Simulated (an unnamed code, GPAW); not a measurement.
**Ballistic transport through graphene, current along armchair, 2 cells wide; a Na atom over a ring, cheap and dear**

Aim: T(E), conductance and thermopower of graphene, current along armchair, 2 cells wide; a Na atom over a ring, and what cheaper settings cost in accuracy.

Method: unnamed-code plane waves; Landauer transmission by layers, zero bias; PAW set soft_1, in the first sound run; inputs show where later runs differ, in GPAW 26.7.0 and the unnamed code.

### 1. The structure

The cell holds 65 atoms: 64 C and 1 Na. Cell: a = 4.920 Å, b = 12.000 Å, c = 34.087 Å, α = 90.0°, β = 90.0°, γ = 90.0°. Regions: left lead, 24 atoms (24 C); channel, 17 atoms (16 C and 1 Na); right lead, 24 atoms (24 C). Vacuum lies along b. The structure is stacked along c, and the current runs across the ab planes.

### 2. Plane waves, PBE

A plane-wave run comes first: its basis does not favour the atoms, so it serves as the reference for the orbital bases.

Contents of input.yaml:

```yaml
crystal:
  lattice:
    - [4.92, 0.0, 0.0]
    - [0.0, 12.0, 0.0]
    - [0.0, 0.0, 34.086759893]
  atoms:
    - { symbol: C, position: [0.0, 0.5, 0.01041875] }
    - { symbol: C, position: [0.5, 0.5, 0.01041875] }
    - { symbol: C, position: [0.0, 0.5, 0.05208125] }
    - { symbol: C, position: [0.5, 0.5, 0.05208125] }
    - { symbol: C, position: [0.25, 0.5, 0.07291875] }
    - { symbol: C, position: [0.75, 0.5, 0.07291875] }
    - { symbol: C, position: [0.25, 0.5, 0.11458125] }
    - { symbol: C, position: [0.75, 0.5, 0.11458125] }
    - { symbol: C, position: [0.0, 0.5, 0.13541875] }
    - { symbol: C, position: [0.5, 0.5, 0.13541875] }
    - { symbol: C, position: [0.0, 0.5, 0.17708125] }
    - { symbol: C, position: [0.5, 0.5, 0.17708125] }
    - { symbol: C, position: [0.25, 0.5, 0.19791875] }
    - { symbol: C, position: [0.75, 0.5, 0.19791875] }
    - { symbol: C, position: [0.25, 0.5, 0.23958125] }
    - { symbol: C, position: [0.75, 0.5, 0.23958125] }
    - { symbol: C, position: [0.0, 0.5, 0.26041875] }
    - { symbol: C, position: [0.5, 0.5, 0.26041875] }
    - { symbol: C, position: [0.0, 0.5, 0.30208125] }
    - { symbol: C, position: [0.5, 0.5, 0.30208125] }
    - { symbol: C, position: [0.25, 0.5, 0.32291875] }
    - { symbol: C, position: [0.75, 0.5, 0.32291875] }
    - { symbol: C, position: [0.25, 0.5, 0.36458125] }
    - { symbol: C, position: [0.75, 0.5, 0.36458125] }
    - { symbol: C, position: [0.0, 0.5, 0.38541875] }
    - { symbol: C, position: [0.5, 0.5, 0.38541875] }
    - { symbol: C, position: [0.0, 0.5, 0.42708125] }
    - { symbol: C, position: [0.5, 0.5, 0.42708125] }
    - { symbol: C, position: [0.25, 0.5, 0.44791875], spin: 0.5 }
    - { symbol: C, position: [0.75, 0.5, 0.44791875] }
    - { symbol: C, position: [0.25, 0.5, 0.48958125] }
    - { symbol: C, position: [0.75, 0.5, 0.48958125], spin: 0.5 }
    - { symbol: C, position: [0.0, 0.5, 0.51041875], spin: 0.5 }
    - { symbol: C, position: [0.5, 0.5, 0.51041875], spin: 0.5 }
    - { symbol: Na, position: [0.25, 0.683333333, 0.53124375] }
    - { symbol: C, position: [0.0, 0.5, 0.55208125], spin: 0.5 }
    - { symbol: C, position: [0.5, 0.5, 0.55208125] }
    - { symbol: C, position: [0.25, 0.5, 0.57291875], spin: 0.5 }
    - { symbol: C, position: [0.75, 0.5, 0.57291875] }
    - { symbol: C, position: [0.25, 0.5, 0.61458125] }
    - { symbol: C, position: [0.75, 0.5, 0.61458125] }
    - { symbol: C, position: [0.0, 0.5, 0.63541875] }
    - { symbol: C, position: [0.5, 0.5, 0.63541875] }
    - { symbol: C, position: [0.0, 0.5, 0.67708125] }
    - { symbol: C, position: [0.5, 0.5, 0.67708125] }
    - { symbol: C, position: [0.25, 0.5, 0.69791875] }
    - { symbol: C, position: [0.75, 0.5, 0.69791875] }
    - { symbol: C, position: [0.25, 0.5, 0.73958125] }
    - { symbol: C, position: [0.75, 0.5, 0.73958125] }
    - { symbol: C, position: [0.0, 0.5, 0.76041875] }
    - { symbol: C, position: [0.5, 0.5, 0.76041875] }
    - { symbol: C, position: [0.0, 0.5, 0.80208125] }
    - { symbol: C, position: [0.5, 0.5, 0.80208125] }
    - { symbol: C, position: [0.25, 0.5, 0.82291875] }
    - { symbol: C, position: [0.75, 0.5, 0.82291875] }
    - { symbol: C, position: [0.25, 0.5, 0.86458125] }
    - { symbol: C, position: [0.75, 0.5, 0.86458125] }
    - { symbol: C, position: [0.0, 0.5, 0.88541875] }
    - { symbol: C, position: [0.5, 0.5, 0.88541875] }
    - { symbol: C, position: [0.0, 0.5, 0.92708125] }
    - { symbol: C, position: [0.5, 0.5, 0.92708125] }
    - { symbol: C, position: [0.25, 0.5, 0.94791875] }
    - { symbol: C, position: [0.75, 0.5, 0.94791875] }
    - { symbol: C, position: [0.25, 0.5, 0.98958125] }
    - { symbol: C, position: [0.75, 0.5, 0.98958125] }
magnetization:
  spin_polarized: true
kpoints:
  mp_grid: { grid: [9, 1, 2] }
hamiltonian:
  xc: pbe
  pseudopotentials: { kind: paw, paw: { folder: soft_1 } }
scf:
  occupations: { method: fermi_dirac, width: 0.1 }
output:
  transmission: { leads: [[0, 8]], e_range: [-1.5, 1.5], de: 0.075, kmesh: [24, 1] }
  write_potential: true
  write_density: true
  volumetric_format: npy
```

The run is started by

```
$ dft run input.yaml --threads 4 --pin off --max-ram 12288MiB --backend cpu --events-out ev --progress --plain --runs-dir out
```

Numbers of over 12 decimals in the logs are rounded to 6 here.

Log:

```text
Engine: dft, aarch64-unknown-linux-gnu
Pseudopotentials: kind: paw
Pseudopotential: C, paw, valence charge 4, recommended cutoff 420 eV (normal), soft_1/C.paw
Pseudopotential: Na, paw, valence charge 9, recommended cutoff 420 eV (normal), soft_1/Na.paw
Functional definition: PBE
  parameter kappa = 0.804
  parameter beta = 0.066725
  exchange = pbe_x(kappa = kappa, mu = beta*pi^2/3)
  correlation = pbe_c(beta = beta)
Crystal: 65 atoms, lattice volume = 2012.482 Å³
Basis set: ecut = 420 eV, 39313 PW (Γ)
Bands: 199, of which v1, the nominal top of the filled ones, is band 133 counted from 1 (132 counted from 0)
Symmetry: 1 space group operations
Space group: P1 (ITA 1), of the structure as read, at distance tolerance 1.3e-4 Å
Magnetic group: BNS 1.1 (UNI 1), of the structure as read, at distance tolerance 1.3e-4 Å
k-points: 10 of 18 (time reversal used)
Non-local potential: C, projectors of the file, l = 0: 2, l = 1: 2, l = 2: 1
Non-local potential: Na, projectors of the file, l = 0: 3, l = 1: 2, l = 2: 1
PAW form: soft (Blöchl's): semilocal exchange-correlation on the pseudo side does not see the compensation charge
PAW one-centre angular grid: C, 110 points (default); XC on 64 Gauss nodes
PAW one-centre angular grid: Na, 110 points (default); XC on 64 Gauss nodes
Initial density: superposition of atomic densities (neutral atoms: chi_scale 0, normalization atom)
Starting moments: Σ|m| = 3 μB on 6 of 65 sites
Initial wavefunctions: pseudopotential atomic-orbital guess
Functional: x = pbe(κ = 0.804, μ = 0.219515), c = pbe(β = 0.066725)
SCF iter   1: F=—  HF=-17586.829386 eV  |F-HF|=—  |Δ(HF+E_count)|=         —  Δρ=3.58e-2 (↑3.38e-2 ↓3.58e-2)  dr2=9.40e1  dr2_m=5.00e-1  M=0.155 μB ∫|m|=0.508 μB  β_m=0.30  ethr=3.10e-3  ⟨swp⟩=10.6  Hψ=25657  notcnv=0  defer=577
preconditioner: auto → LDOS  [metal: Δε(μ)=0.082 eV  Ē_g=16.518 eV  σ=0.100 eV  W_gap=0.20  n_scr=256 (ndim 8)  ℏωp=13.4 eV  f_vac=0.635  D(μ)=2.93/eV (n_scr^D=4)]
spin=Collinear: LDOS preconditioning applied to the charge; magnetization (m = ρ↑ − ρ↓) channel mixes plain (no charge-response kernel on spin).
SCF iter   2: F=—  HF=-17559.162842 eV  |F-HF|=—  |Δ(HF+E_count)|=    2.77e1  Δρ=2.21e-2 (↑2.08e-2 ↓2.21e-2)  dr2=3.34e1  dr2_m=2.61e-1  M=0.151 μB ∫|m|=0.406 μB  β_m=0.30  ethr=3.10e-3  ⟨swp⟩=4.0  Hψ=7886  notcnv=0  defer=948
SCF iter   3: F=—  HF=-17546.658321 eV  |F-HF|=—  |Δ(HF+E_count)|=    1.25e1  Δρ=5.57e-3 (↑5.57e-3 ↓4.82e-3)  dr2=5.02e0  dr2_m=1.46e-1  M=0.030 μB ∫|m|=0.327 μB  β_m=0.30  ethr=3.10e-3  ⟨swp⟩=15.4  Hψ=19111  notcnv=0  defer=908
SCF iter   4: F=—  HF=-17546.472144 eV  |F-HF|=—  |Δ(HF+E_count)|=   1.86e-1  Δρ=4.77e-3 (↑4.77e-3 ↓4.28e-3)  dr2=3.60e0  dr2_m=7.89e-2  M=0.027 μB ∫|m|=0.245 μB  β_m=0.30  ethr=1.90e-3  ⟨swp⟩=2.4  Hψ=4658  notcnv=0  defer=908
SCF iter   5: F=—  HF=-17546.276300 eV  |F-HF|=—  |Δ(HF+E_count)|=   1.96e-1  Δρ=2.58e-3 (↑1.99e-3 ↓2.58e-3)  dr2=7.56e-1  dr2_m=3.87e-2  M=0.080 μB ∫|m|=0.199 μB  β_m=0.30  ethr=1.36e-3  ⟨swp⟩=6.5  Hψ=7323  notcnv=0  defer=931
SCF iter   6: F=—  HF=-17546.136816 eV  |F-HF|=—  |Δ(HF+E_count)|=   1.39e-1  Δρ=1.31e-3 (↑1.28e-3 ↓1.31e-3)  dr2=6.88e-2  dr2_m=2.18e-2  M=0.053 μB ∫|m|=0.162 μB  β_m=0.30  ethr=2.85e-4  ⟨swp⟩=6.5  Hψ=6947  notcnv=0  defer=896
SCF iter   7: F=—  HF=-17546.148658 eV  |F-HF|=—  |Δ(HF+E_count)|=   1.18e-2  Δρ=8.95e-4 (↑7.61e-4 ↓8.95e-4)  dr2=2.40e-2  dr2_m=1.20e-2  M=0.045 μB ∫|m|=0.133 μB  β_m=0.30  ethr=2.60e-5  ⟨swp⟩=3.5  Hψ=6748  notcnv=0  defer=888
Mixer restart at iter 7: flushing history
spin-set hold released at iteration 7 (site moments contracting): the magnetisation degrees of freedom join the quasi-Newton model from the next iteration; the mixer history was flushed
SCF iter   8: F=—  HF=-17546.152671 eV  |F-HF|=—  |Δ(HF+E_count)|=   4.01e-3  Δρ=6.73e-4 (↑5.73e-4 ↓6.73e-4)  dr2=1.41e-2  dr2_m=6.79e-3  M=0.036 μB ∫|m|=0.108 μB  β_m=0.65  ethr=9.04e-6  ⟨swp⟩=2.0  Hψ=3507  notcnv=0  defer=882
SCF iter   9: F=—  HF=-17546.158328 eV  |F-HF|=—  |Δ(HF+E_count)|=   5.66e-3  Δρ=6.33e-5 (↑6.16e-5 ↓6.33e-5)  dr2=4.24e-4  dr2_m=6.26e-5  M=0.011 μB ∫|m|=0.031 μB  β_m=0.82  ethr=5.33e-6  ⟨swp⟩=2.7  Hψ=6248  notcnv=0  defer=882
[...]
SCF iter  21: F=-17546.162662 eV  HF=-17546.165381 eV  |F-HF|=2.72e-3  |Δ(HF+E_count)|=   2.11e-4  Δρ=6.56e-5 (↑6.56e-5 ↓4.61e-5)  dr2=3.81e-3  dr2_m=5.61e-6  M=0.328 μB ∫|m|=0.329 μB  β_m=0.68  ethr=2.60e-10  ⟨swp⟩=6.9  Hψ=10514  notcnv=0  defer=877  recentre
SCF iter  22: F=-17546.163398 eV  HF=-17546.162831 eV  |F-HF|=5.67e-4  |Δ(HF+E_count)|=   2.55e-3  Δρ=5.19e-5 (↑5.19e-5 ↓5.11e-5)  dr2=1.92e-5  dr2_m=4.75e-5  M=0.220 μB ∫|m|=0.220 μB  β_m=0.68  ethr=2.60e-10  ⟨swp⟩=8.5  Hψ=12990  notcnv=0  defer=873  recentre
SCF iter  23: F=-17546.164633 eV  HF=-17546.164937 eV  |F-HF|=3.04e-4  |Δ(HF+E_count)|=   2.11e-3  Δρ=4.39e-5 (↑4.39e-5 ↓1.94e-5)  dr2=6.15e-4  dr2_m=1.10e-5  M=0.297 μB ∫|m|=0.298 μB  β_m=0.56  ethr=2.60e-10  ⟨swp⟩=7.3  Hψ=11916  notcnv=0  defer=871
SCF iter  24: F=-17546.164961 eV  HF=-17546.165005 eV  |F-HF|=4.38e-5  |Δ(HF+E_count)|=   6.76e-5  Δρ=1.77e-5 (↑1.77e-5 ↓9.20e-6)  dr2=1.22e-4  dr2_m=1.97e-6  M=0.308 μB ∫|m|=0.310 μB  β_m=0.55  ethr=2.60e-10  ⟨swp⟩=6.2  Hψ=9809  notcnv=0  defer=871
SCF iter  25: F=-17546.165001 eV  HF=-17546.165000 eV  |F-HF|=9.50e-7  |Δ(HF+E_count)|=   4.24e-6  Δρ=7.40e-6 (↑7.40e-6 ↓6.09e-6)  dr2=2.65e-5  dr2_m=4.36e-7  M=0.312 μB ∫|m|=0.313 μB  β_m=0.77  ethr=2.60e-10  ⟨swp⟩=5.0  Hψ=8866  notcnv=0  defer=871
SCF iter  26: F=-17546.165017 eV  HF=-17546.165016 eV  |F-HF|=9.06e-7  |Δ(HF+E_count)|=   1.57e-5  Δρ=6.19e-6 (↑5.34e-6 ↓6.19e-6)  dr2=2.81e-6  dr2_m=4.20e-7  M=0.305 μB ∫|m|=0.306 μB  β_m=0.73  ethr=2.60e-10  ⟨swp⟩=5.6  Hψ=8753  notcnv=0  defer=871
SCF iter  27: F=-17546.165019 eV  HF=-17546.165019 eV  |F-HF|=3.53e-7  |Δ(HF+E_count)|=   3.07e-6  Δρ=1.73e-6 (↑1.27e-6 ↓1.73e-6)  dr2=4.67e-7  dr2_m=1.95e-8  M=0.307 μB ∫|m|=0.307 μB  β_m=0.80  ethr=2.60e-10  ⟨swp⟩=4.5  Hψ=6631  notcnv=0  defer=871
SCF iter  28: F=-17546.165020 eV  HF=-17546.165020 eV  |F-HF|=1.96e-8  |Δ(HF+E_count)|=   5.71e-7  Δρ=1.08e-6 (↑1.08e-6 ↓9.15e-7)  dr2=2.29e-7  dr2_m=6.51e-9  M=0.307 μB ∫|m|=0.308 μB  β_m=0.74  ethr=1.76e-10  ⟨swp⟩=3.8  Hψ=5992  notcnv=0  defer=872
SCF iter  29: F=-17546.165020 eV  HF=-17546.165020 eV  |F-HF|=4.67e-8  |Δ(HF+E_count)|=   1.89e-7  Δρ=3.64e-7 (↑3.64e-7 ↓3.61e-7)  dr2=6.70e-8  dr2_m=6.10e-10  M=0.307 μB ∫|m|=0.308 μB  β_m=0.70  ethr=3.77e-11  ⟨swp⟩=41.3  Hψ=42866  notcnv=0
SCF iter  30: F=-17546.165020 eV  HF=-17546.165020 eV  |F-HF|=6.18e-11  |Δ(HF+E_count)|=   2.75e-9  Δρ=1.19e-7 (↑1.19e-7 ↓8.07e-8)  dr2=2.64e-9  dr2_m=1.13e-10  M=0.307 μB ∫|m|=0.308 μB  ethr=2.53e-11  ⟨swp⟩=3.4  Hψ=9451  notcnv=0
SCF 1 converged in 30 iterations: F = -17546.165020 eV  dr2 = 2.64e-9
  greatest PAW one-centre occupation: 0.999 electrons in one spin orbital (limit 2), on the Na atom at site 34 (counted from 0), in its partial waves of l = 0
at 7 of the mixer's solves, the last at iteration 20, it left a direction of its history that read negative out of its fit and stepped the other way along it
transmission: 118 of 1144 steps passed
transmission: 230 of 1144 steps passed
[...]
transmission: 1144 of 1144 steps passed
WARN: The output density's exchange-correlation potential varies sharply where the density is thin. Do not read a vacuum level from v_tot or v_xc, or from such a field of the output density. On a cell that repeats whose density bears no net charge and no dipole along the vacuum's axis use v_es (v_loc + v_h of the components); under efield.dipole_correction with no amplitude use v_es + v_field, which holds any externa [...]
SCF converged after 30 iterations
Magnetization: 0.3070 μB (132.6535 up, 132.3465 down)
Absolute magnetization: 0.3081 μB (∫|ρ↑−ρ↓|, with the PAW one-centre terms)
Spin contamination: 0.0507 ħ² per cell (⟨S²⟩ above its minimum at these occupations)
Per-site moments (μB) at R_I (Å): [(1.3880451608166147e-6, 0.585808), (1.3743717657661418e-6, 0.585808), (1.6656664765622134e-6, 0.585808), (1.6695437928328774e-6, 0.585808), (1.0123782142490133e-6, 0.585808), (9.535381894202626e-7, 0.585808), (2.2132526204954217e-6, 0.585808), (2.148532180126821e-6, 0.585808), (7.593759302424927e-7, 0.585808), (7.613742417585599e-7, 0.585808), (2.8207438121277945e-6, 0.585808), (2.8 [...]
Free energy (F): -17546.165020 eV
Harris-Foulkes:  -17546.165020 eV  (|F-HF|=6.18e-11)
Internal energy: -17546.039615 eV  (E = F + TS)
E sigma→0 (E₀):  -17546.102318 eV
Entropy (-TS):   -0.125404 eV (-1.929 meV/atom)
Fermi energy:    -0.378691 eV
--- Per-component energies (eV) ---
  E_band       = -2836.128559
  E_kinetic    = 5794.586677
  E_local      = -61607.215343  (includes V_loc(G=0)·N_el)
  E_nonlocal   = 1779.868707
  E_hartree    = 27775.734157
  E_xc         = -3045.648045
  E_vxc        = -3752.532842  (∫ρ·V_xc dr)
  E_paw        = -6701.130938  (= ΣΔE_a)
  E_vpaw       = -602.302158  (= ΣTr[D̂ρ^β])
  E_aug_tail   = 0.001067  (compensation charges beyond the density's cutoff)
  E_ewald      = 18457.764103
  E_smearing   = -0.125404  (= −TS)
  E_closure    = 0.000000  (closes the sum)
  Σ components = -17546.165020   (vs F -17546.165020, Δ=0.00e0)
--- Band table (eV; the first three rows and the last of 20) ---
  k-point 0 ↑: bands = [... 129 lower, -3.1232, -3.0076, -3.0076, -0.5816, 0.3663, 0.4723, 0.6769, 0.9320, ... 62 higher]
  k-point 1 ↑: bands = [... 129 lower, -3.1226, -3.0077, -3.0077, -0.5816, 0.3664, 0.4725, 0.7278, 0.9230, ... 62 higher]
  k-point 2 ↑: bands = [... 129 lower, -2.6154, -2.4995, -2.4040, -0.5062, 0.1864, 0.4179, 0.6618, 0.7470, ... 62 higher]
  k-point 9 ↓: bands = [... 129 lower, -2.1566, -1.9071, -1.6443, -0.1533, 0.2092, 0.2528, 0.6708, 0.9536, ... 62 higher]
--- Transmission ---
  basis      : 517 plane waves across, 44 finite elements along
  points     : 13, standing for a mesh of 24 x 1
  energies   : 41 from -1.500000 to 1.500000 eV about the Fermi level, 0.075000 eV apart; the leads are filled to 0.000000 eV, and channels, transmission and decay are at -0.000000 eV
  crystal 0  : C8, at the sites [0, 8], period 4.2608 Å, over 28.76 Å; its Hamiltonian steps by up to 106.4 meV: too much for a lead, lay more layers or, if its atoms are ordered, name the step of that order
    offset         : up to 0.0000 Å between an atom of the period and one for which it stands
    channels       : 8.333333e-2 up, 8.333333e-2 down
    conductance    : none, the energies end too early or step too widely for 300 K: set another output.transmission.e_range or a lower de, or, where they end at an eighth of basis.ecutwfc, a higher one
    slowest decay  : 0.0315 /Å at (0.3750, 0.0000)
  junction   : crystal 0 to crystal 0, 0.71 to 30.54 Å
    transmission   : 8.211688e-2 up, 8.214121e-2 down
    conductance    : none, the energies end too early or step too widely for 300 K: set another output.transmission.e_range or a lower de, or, where they end at an eighth of basis.ecutwfc, a higher one
```

The job ended after 1.5 h (4 threads of Arm Neoverse V1, shared host; peak memory 12 GiB).

This step gave:

```yaml
free_energy: -17546.1650 eV
smearing_term_ts: 0.1254 eV
total_moment: 0.3070 μB
absolute_magnetization: 0.3081 μB
symmetry_operations: 1
lead_level: 0 eV from the Fermi level
transmission_at_the_fermi_level_spin_up: 0.08212
transmission_at_the_fermi_level_spin_down: 0.08214
lead_channels_spin_up: 0.08333
lead_channels_spin_down: 0.08333
step_of_the_potential_along_the_lead: 106.4 meV
offset_of_the_lead: 0 Å
slowest_decay_of_the_lead: 0.0315 Å⁻¹
```

Each spin. Transmission, zone mean against energy, zero at the Fermi level:

```csv
energy (eV),"T, spin up","T, spin down"
-1.50,0.390,0.391
-1.43,0.360,0.361
-1.35,0.332,0.333
-1.27,0.305,0.306
-1.20,0.280,0.280
-1.12,0.257,0.257
-1.05,0.234,0.234
-0.90,0.193,0.193
-0.82,0.173,0.173
-0.75,0.152,0.152
-0.68,0.137,0.138
-0.60,0.120,0.120
-0.53,0.0964,0.0964
-0.45,0.0826,0.0826
-0.38,0.0823,0.0823
-0.30,0.0819,0.0819
-0.23,0.0792,0.0792
-0.15,0.0827,0.0827
-0.07,0.0823,0.0823
0.00,0.0821,0.0821
0.07,0.0831,0.0831
0.15,0.215,0.215
0.23,0.233,0.233
0.30,0.240,0.240
0.38,0.281,0.281
0.45,0.354,0.354
0.53,0.393,0.392
0.60,0.446,0.446
0.68,0.478,0.469
0.75,0.521,0.521
0.82,0.627,0.628
0.90,0.649,0.649
1.05,0.729,0.729
1.12,0.869,0.874
1.20,0.932,0.931
1.27,0.995,0.995
1.35,1.16,1.16
1.43,1.27,1.27
1.50,1.72,1.72
```

Each spin. Table of open channels, zone mean by energy, zero at the Fermi level:

```
energy (eV)  channels, spin up  channels, spin down
      -1.50               0.75                 0.75
      -1.43              0.667                0.667
      -1.35              0.667                0.667
      -1.27              0.667                0.667
      -1.20              0.583                0.583
      -1.12                0.5                  0.5
      -1.05                0.5                  0.5
      -0.90              0.417                0.417
      -0.82              0.333                0.333
      -0.75               0.25                 0.25
      -0.68               0.25                 0.25
      -0.60               0.25                 0.25
      -0.53               0.25                 0.25
      -0.45             0.0833               0.0833
      -0.38             0.0833               0.0833
      -0.30             0.0833               0.0833
      -0.23             0.0833               0.0833
      -0.15             0.0833               0.0833
      -0.07             0.0833               0.0833
       0.00             0.0833               0.0833
       0.07              0.167                0.167
       0.15               0.25                 0.25
       0.23               0.25                 0.25
       0.30               0.25                 0.25
       0.38              0.333                0.333
       0.45              0.417                0.417
       0.53              0.417                0.417
       0.60                0.5                  0.5
       0.68                0.5                  0.5
       0.75              0.667                0.667
       0.82              0.667                0.667
       0.90              0.667                0.667
       1.05               0.75                 0.75
       1.12              0.917                0.917
       1.20                  1                    1
       1.27               1.08                 1.08
       1.35               1.33                 1.33
       1.43                1.5                  1.5
       1.50               2.21                 2.21
```

At -0.0000 eV from the Fermi level; k in fractions of b1, b2; points that symmetry leaves. k resolved, by row:

| spin | k1 | k2 | weight | t_junction_0 | channels_crystal_0 |
| --- | --- | --- | --- | --- | --- |
| up | 0 | 0 | 0.04167 | 0 | 0 |
| up | 0.04167 | 0 | 0.08333 | 0 | 0 |
| up | 0.08333 | 0 | 0.08333 | 0 | 0 |
| up | 0.125 | 0 | 0.08333 | 0 | 0 |
| up | 0.1667 | 0 | 0.08333 | 0 | 0 |
| up | 0.2083 | 0 | 0.08333 | 0 | 0 |
| up | 0.25 | 0 | 0.08333 | 0 | 0 |
| up | 0.2917 | 0 | 0.08333 | 0 | 0 |
| up | 0.3333 | 0 | 0.08333 | 0.9854 | 1 |
| up | 0.375 | 0 | 0.08333 | 0 | 0 |
| up | 0.4167 | 0 | 0.08333 | 0 | 0 |
| up | 0.4583 | 0 | 0.08333 | 0 | 0 |
| up | 0.5 | 0 | 0.04167 | 0 | 0 |
| dn | 0 | 0 | 0.04167 | 0 | 0 |
| dn | 0.04167 | 0 | 0.08333 | 0 | 0 |
| dn | 0.08333 | 0 | 0.08333 | 0 | 0 |
| dn | 0.125 | 0 | 0.08333 | 0 | 0 |
| dn | 0.1667 | 0 | 0.08333 | 0 | 0 |
| dn | 0.2083 | 0 | 0.08333 | 0 | 0 |
| dn | 0.25 | 0 | 0.08333 | 0 | 0 |
| dn | 0.2917 | 0 | 0.08333 | 0 | 0 |
| dn | 0.3333 | 0 | 0.08333 | 0.9857 | 1 |
| dn | 0.375 | 0 | 0.08333 | 0 | 0 |
| dn | 0.4167 | 0 | 0.08333 | 0 | 0 |
| dn | 0.4583 | 0 | 0.08333 | 0 | 0 |
| dn | 0.5 | 0 | 0.04167 | 0 | 0 |

Crystal 0, spin up, k parallel (0, 0); distinct values, listed up to 1.5 1/Å. The Im kz of the slowest decaying states by energy, zero at the Fermi level:

```
energy (eV)  decay 1 (Å⁻¹)  decay 2 (Å⁻¹)  decay 3 (Å⁻¹)  decay 4 (Å⁻¹)
      -1.50          0.201          0.364          0.451          0.471
      -1.27          0.211          0.383          0.469          0.483
      -1.05          0.218            0.4          0.485          0.487
      -0.82          0.221          0.416          0.486          0.487
      -0.68          0.222          0.425          0.483          0.484
      -0.45          0.221          0.439          0.474          0.475
      -0.23          0.217          0.452          0.461          0.462
       0.00          0.211          0.444          0.444          0.463
       0.23          0.201          0.421          0.422          0.474
       0.45          0.189          0.393          0.394          0.483
       0.68          0.172          0.358          0.359          0.492
       0.82          0.158          0.330           0.33          0.498
       1.05          0.132          0.275          0.276          0.506
       1.27         0.0930          0.197          0.198          0.513
       1.50          0.520          0.539          0.540          0.556
```

(Part 1 of 4 ends here.)

[Logs are printed without paths, hosts, clocks, repeated set-up lines and the standing remarks that a program may print on its own settings, such as how far it seeks lower states.]

[Hosts, paths, dates, database ids (printed as entryN), source tags and the programs' standing remarks are cut or masked in the printed files.]
